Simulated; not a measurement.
# V(100) with 4 layers of random V-Cr, 2x2: scattering by chemical disorder, part 2 of 2

How strongly does chemical disorder scatter in V(100) with 4 layers of random V-Cr, 2x2?

unnamed code; plane-wave DFT, PBE, PAW files; ballistic transport by layer matching (Landauer), zero bias; PAW set soft_1.

So far. Step 3 (With 8 alloy layers): Over the solved energies the transmission per spin lies between 3.94 and 4.07, out of 9.91 channels of the lead on average (up to 10.4).

### Step 4. With 12 alloy layers

In 12 layers a share of 0.75 of the sites is given to Cr at random. A fresh draw is used; the growth of the resistance with length is what counts.

System of this step: V(100) with 12 layers of random V-Cr, 2x2. The cell holds 88 atoms: 52 V and 36 Cr. Its edges and angles: a = 6.052 Å, b = 6.052 Å, c = 33.286 Å, α = 90.0°, β = 90.0°, γ = 90.0°. It derives from V. Regions: lead, 40 atoms (40 V); scattering region, 48 atoms (36 Cr and 12 V). The structure is stacked along c, and the current runs across the ab planes.

Contents of input.yaml:

```yaml
crystal:
  lattice:
    - [6.052, 0.0, 0.0]
    - [0.0, 6.052, 0.0]
    - [0.0, 0.0, 33.286]
  atoms:
    - { symbol: V, position: [0.0, 0.0, 0.0227272727] }
    - { symbol: V, position: [0.0, 0.5, 0.0227272727] }
    - { symbol: V, position: [0.5, 0.0, 0.0227272727] }
    - { symbol: V, position: [0.5, 0.5, 0.0227272727] }
    - { symbol: V, position: [0.25, 0.25, 0.0681818182] }
    - { symbol: V, position: [0.25, 0.75, 0.0681818182] }
    - { symbol: V, position: [0.75, 0.25, 0.0681818182] }
    - { symbol: V, position: [0.75, 0.75, 0.0681818182] }
    - { symbol: V, position: [0.0, 0.0, 0.1136363636] }
    - { symbol: V, position: [0.0, 0.5, 0.1136363636] }
    - { symbol: V, position: [0.5, 0.0, 0.1136363636] }
    - { symbol: V, position: [0.5, 0.5, 0.1136363636] }
    - { symbol: V, position: [0.25, 0.25, 0.1590909091] }
    - { symbol: V, position: [0.25, 0.75, 0.1590909091] }
    - { symbol: V, position: [0.75, 0.25, 0.1590909091] }
    - { symbol: V, position: [0.75, 0.75, 0.1590909091] }
    - { symbol: V, position: [0.0, 0.0, 0.2045454545] }
    - { symbol: V, position: [0.0, 0.5, 0.2045454545] }
    - { symbol: V, position: [0.5, 0.0, 0.2045454545] }
    - { symbol: V, position: [0.5, 0.5, 0.2045454545] }
    - { symbol: Cr, position: [0.25, 0.25, 0.25] }
    - { symbol: Cr, position: [0.25, 0.75, 0.25] }
    - { symbol: Cr, position: [0.75, 0.25, 0.25] }
    - { symbol: Cr, position: [0.75, 0.75, 0.25] }
    - { symbol: Cr, position: [0.0, 0.0, 0.2954545455] }
    - { symbol: Cr, position: [0.0, 0.5, 0.2954545455] }
    - { symbol: V, position: [0.5, 0.0, 0.2954545455] }
    - { symbol: Cr, position: [0.5, 0.5, 0.2954545455] }
    - { symbol: Cr, position: [0.25, 0.25, 0.3409090909] }
    - { symbol: Cr, position: [0.25, 0.75, 0.3409090909] }
    - { symbol: Cr, position: [0.75, 0.25, 0.3409090909] }
    - { symbol: Cr, position: [0.75, 0.75, 0.3409090909] }
    - { symbol: Cr, position: [0.0, 0.0, 0.3863636364] }
    - { symbol: V, position: [0.0, 0.5, 0.3863636364] }
    - { symbol: Cr, position: [0.5, 0.0, 0.3863636364] }
    - { symbol: Cr, position: [0.5, 0.5, 0.3863636364] }
    - { symbol: Cr, position: [0.25, 0.25, 0.4318181818] }
    - { symbol: Cr, position: [0.25, 0.75, 0.4318181818] }
    - { symbol: Cr, position: [0.75, 0.25, 0.4318181818] }
    - { symbol: Cr, position: [0.75, 0.75, 0.4318181818] }
    - { symbol: Cr, position: [0.0, 0.0, 0.4772727273] }
    - { symbol: Cr, position: [0.0, 0.5, 0.4772727273] }
    - { symbol: Cr, position: [0.5, 0.0, 0.4772727273] }
    - { symbol: V, position: [0.5, 0.5, 0.4772727273] }
    - { symbol: V, position: [0.25, 0.25, 0.5227272727] }
    - { symbol: Cr, position: [0.25, 0.75, 0.5227272727] }
    - { symbol: V, position: [0.75, 0.25, 0.5227272727] }
    - { symbol: V, position: [0.75, 0.75, 0.5227272727] }
    - { symbol: Cr, position: [0.0, 0.0, 0.5681818182] }
    - { symbol: Cr, position: [0.0, 0.5, 0.5681818182] }
    - { symbol: Cr, position: [0.5, 0.0, 0.5681818182] }
    - { symbol: Cr, position: [0.5, 0.5, 0.5681818182] }
    - { symbol: Cr, position: [0.25, 0.25, 0.6136363636] }
    - { symbol: Cr, position: [0.25, 0.75, 0.6136363636] }
    - { symbol: Cr, position: [0.75, 0.25, 0.6136363636] }
    - { symbol: Cr, position: [0.75, 0.75, 0.6136363636] }
    - { symbol: V, position: [0.0, 0.0, 0.6590909091] }
    - { symbol: V, position: [0.0, 0.5, 0.6590909091] }
    - { symbol: Cr, position: [0.5, 0.0, 0.6590909091] }
    - { symbol: V, position: [0.5, 0.5, 0.6590909091] }
    - { symbol: Cr, position: [0.25, 0.25, 0.7045454545] }
    - { symbol: V, position: [0.25, 0.75, 0.7045454545] }
    - { symbol: Cr, position: [0.75, 0.25, 0.7045454545] }
    - { symbol: Cr, position: [0.75, 0.75, 0.7045454545] }
    - { symbol: V, position: [0.0, 0.0, 0.75] }
    - { symbol: Cr, position: [0.0, 0.5, 0.75] }
    - { symbol: V, position: [0.5, 0.0, 0.75] }
    - { symbol: Cr, position: [0.5, 0.5, 0.75] }
    - { symbol: V, position: [0.25, 0.25, 0.7954545455] }
    - { symbol: V, position: [0.25, 0.75, 0.7954545455] }
    - { symbol: V, position: [0.75, 0.25, 0.7954545455] }
    - { symbol: V, position: [0.75, 0.75, 0.7954545455] }
    - { symbol: V, position: [0.0, 0.0, 0.8409090909] }
    - { symbol: V, position: [0.0, 0.5, 0.8409090909] }
    - { symbol: V, position: [0.5, 0.0, 0.8409090909] }
    - { symbol: V, position: [0.5, 0.5, 0.8409090909] }
    - { symbol: V, position: [0.25, 0.25, 0.8863636364] }
    - { symbol: V, position: [0.25, 0.75, 0.8863636364] }
    - { symbol: V, position: [0.75, 0.25, 0.8863636364] }
    - { symbol: V, position: [0.75, 0.75, 0.8863636364] }
    - { symbol: V, position: [0.0, 0.0, 0.9318181818] }
    - { symbol: V, position: [0.0, 0.5, 0.9318181818] }
    - { symbol: V, position: [0.5, 0.0, 0.9318181818] }
    - { symbol: V, position: [0.5, 0.5, 0.9318181818] }
    - { symbol: V, position: [0.25, 0.25, 0.9772727273] }
    - { symbol: V, position: [0.25, 0.75, 0.9772727273] }
    - { symbol: V, position: [0.75, 0.25, 0.9772727273] }
    - { symbol: V, position: [0.75, 0.75, 0.9772727273] }
kpoints:
  mp_grid: { grid: [4, 4, 1] }
hamiltonian:
  xc: pbe
  pseudopotentials: { kind: paw, paw: { folder: soft_1 } }
scf:
  occupations: { method: fermi_dirac, width: 0.1 }
output:
  transmission: { leads: [[0, 4]], kmesh: [8, 8], e_range: [-0.05, 0.05], de: 0.05 }
  write_potential: true
  write_density: true
  volumetric_format: npy
```

Launch:

```bash
dft run input.yaml --threads 4 --pin off --max-ram 15360MiB --backend cpu --events-out ev --progress --plain --runs-dir out
```

Numbers of over 12 decimals in the logs are rounded to 6 here.

What it wrote:

```text
[...]
Crystal: 88 atoms, lattice volume = 1219.156 Å³
Basis set: ecut = 420 eV, 23843 PW (Γ)
Bands: 708, of which v1, the nominal top of the filled ones, is band 590 counted from 1 (589 counted from 0)
Symmetry: 1 space group operations
[...]
k-points: 10 of 16 (time reversal used)
[...]
SCF iter   1: F=—  HF=-273294.652018 eV  |F-HF|=—  |Δ(HF+E_count)|=         —  Δρ=3.81e-1  dr2=3.48e4  ethr=3.10e-3  ⟨swp⟩=8.6  Hψ=29609  notcnv=0
[...]
SCF iter  15: F=-273040.173243 eV  HF=-273040.173243 eV  |F-HF|=1.36e-8  |Δ(HF+E_count)|=   1.16e-9  Δρ=3.55e-7  dr2=1.38e-8  ethr=8.47e-12  ⟨swp⟩=15.5  Hψ=29584  notcnv=0
SCF 1 converged in 15 iterations: F = -273040.173243 eV  dr2 = 1.38e-8
[...]
transmission: 150 of 1428 steps passed
transmission: 294 of 1428 steps passed
[...]
transmission: 1428 of 1428 steps passed
SCF converged after 15 iterations
Free energy (F): -273040.173243 eV
[...]
Internal energy: -273036.619419 eV  (E = F + TS)
E sigma→0 (E₀):  -273038.396331 eV
Entropy (-TS):   -3.553825 eV (-40.384 meV/atom)
Fermi energy:    15.812113 eV
[...]
--- Band table (eV; the first three rows and the last of 10) ---
  k-point 0: bands = [... 586 lower, 16.0718, 16.0777, 16.0807, 16.0866, 16.0933, 16.1600, 16.1622, 16.1638, ... 114 higher]
  k-point 1: bands = [... 586 lower, 15.9517, 15.9543, 15.9703, 15.9761, 15.9849, 16.0017, 16.0096, 16.0637, ... 114 higher]
  k-point 2: bands = [... 586 lower, 15.6446, 15.6655, 15.6673, 15.6952, 15.7215, 15.7233, 15.7249, 15.7273, ... 114 higher]
  k-point 9: bands = [... 586 lower, 15.2531, 15.2566, 15.2616, 15.2621, 15.2643, 15.2682, 15.3647, 15.3648, ... 114 higher]
--- Transmission ---
  basis      : 325 plane waves across, 42 finite elements along
  points     : 34, standing for a mesh of 8 x 8
[...]
channels       : 1.004688e1 a spin
[...]
junction   : crystal 0 to crystal 0, 0.70 to 32.47 Å
    transmission   : 3.420893e0 a spin
[...]
```

The job ended after 42 min (4 threads of Arm Neoverse V1, shared host; peak memory 7.5 GiB; 2.5 h of CPU time).

This step gave:

```yaml
free_energy: -273040.1732 eV
energy_at_zero_smearing: -273038.3963 eV
fermi_energy: 15.81 eV
transmission_per_spin_nearest_the_fermi_level: 3.421
step_of_the_lead_s_potential: 1.7 meV
```

Per spin. Table of transmission, zone mean by energy, zero at the Fermi level:

| energy (eV) | transmission, zone mean |
| --- | --- |
| -0.0500 | 3.58 |
| 0.0000 | 3.42 |
| 0.0500 | 3.28 |

Over the solved energies the transmission per spin lies between 3.28 and 3.58, out of 9.90 channels of the lead on average (up to 10.4).

### Step 5. Resistance against length

This step: plane-wave DFT, PBE, PAW files; ballistic transport by layer matching (Landauer), zero bias; residual resistivity from the slope of the area resistance, atoms on the host's lattice; PAW set soft_1.

Numbers from this step:

```
resistivity           : 42.05 µΩ cm
intercept             : 0.1572 fΩ m²
scatter about the fit : 0.02643 fΩ m²
```

Resistance, by row:

| run | length (Å) | T | channels N | RA (fΩ m²) |
| --- | --- | --- | --- | --- |
| n4 | 6.052 | 5.456 | 9.984 | 0.393 |
| n8 | 12.1 | 4.004 | 9.911 | 0.7036 |
| n12 | 18.16 | 3.427 | 9.901 | 0.902 |

Table of area resistance by length of the alloy:

| length of the alloy (Å) | area resistance (fΩ m²) |
| --- | --- |
| 6.05 | 0.393 |
| 12.10 | 0.704 |
| 18.16 | 0.902 |

The area resistance goes from 0.39 to 0.90 fΩ m² between 6.1 and 18.2 Å, a slope of 42 µΩ cm.

By hand from the end points: (0.9020 − 0.3930) fΩ m² / (18.16 − 6.05) Å = 42 µΩ cm, since 1 fΩ m² per Å is 1000 µΩ cm.

### Step 6. Results

| Quantity | Value |
| --- | --- |
| resistivity from the slope | 42.1 µΩ cm |
| area resistance over 6.05 Å | 0.393 fΩ m² |
| area resistance over 12.1 Å | 0.704 fΩ m² |
| area resistance over 18.2 Å | 0.902 fΩ m² |

In words: The slope gives 42 µΩ cm. The points scatter by 0.026 fΩ m² about the line, with one random draw a length in a 2x2 cell, so the slope is a rough value. Read with a model of isotropic scattering on a spherical Fermi surface and the lead's 2.1×10¹⁵ S/m², this slope means a mean free path near 8.5 Å (a rough figure, since the alloy's own channel count differs); over these lengths the model's slope is within 3 % of its bulk resistivity. The atoms sit on the host's lattice, so scattering by size misfit is left out. The runs have no spin polarisation, although Cr can order magnetically, which would change the channels.

[Logs are printed without paths, hosts, clocks, repeated set-up lines and the standing remarks that a program may print on its own settings, such as how far it seeks lower states.]

[Hosts, paths, dates, database ids (printed as entryN), source tags and the programs' standing remarks are cut or masked in the printed files.]
